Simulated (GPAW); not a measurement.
Entries from a set of simulations; values are calculated unless marked as measured.

### Conductance along a series: an Os chain with one atom pushed aside at constant bond length

The cell holds 15 atoms: 15 Os. Cell: a = 9.000 Å, b = 9.000 Å, c = 34.160 Å, α = 90.0°, β = 90.0°, γ = 90.0°. Regions: left lead, 7 atoms (7 Os); channel, 1 atom (1 Os); right lead, 7 atoms (7 Os). Vacuum lies along a and b. The structure is stacked along c, and the current runs across the ab planes.

* method: GPAW LCAO, PAW setups; Landauer transmission from Green's functions with principal layers (ASE), zero bias
* program: GPAW 26.7.0
* settings of one run: offset 0.3 Å, DZP basis, PBE, grid spacing 0.2 Å, smearing width 0.1 eV, energies (-2, 2, 0.05) eV, broadening 0.0001 eV, 10 k-points along the leads, period 11.4 Å, temperature 300 K, bias (0.1, 0.2, 0.5, 1, 1.5, 2) V
* cost: 5 runs, 16 min in all on 1 thread of Arm Neoverse V1, shared host (the runs of this entry)
* notes: The geometry was built from estimated bond lengths and not relaxed, so the numbers describe this model structure. The run had no spin polarisation, so a magnetic state, which chains and small molecules with open shells often have, wasn’t tested. Spin-orbit coupling is left out, which matters for the heavy atoms here. The currents use the zero-bias T(E) throughout, which holds only while the bias is small against the distance to the nearest feature.
* conductance, first and last member: 5.90 and 3.78 G₀
* largest and smallest: 5.90 and 3.78 G₀

As the sideways shift goes from 0.3 to 1.2 Å, the conductance goes from 5.90 to 3.78 G₀. The conductance falls at every step of the series.

[Hosts, paths, dates, database ids (printed as entryN), source tags and the programs' standing remarks are cut or masked in the printed files.]
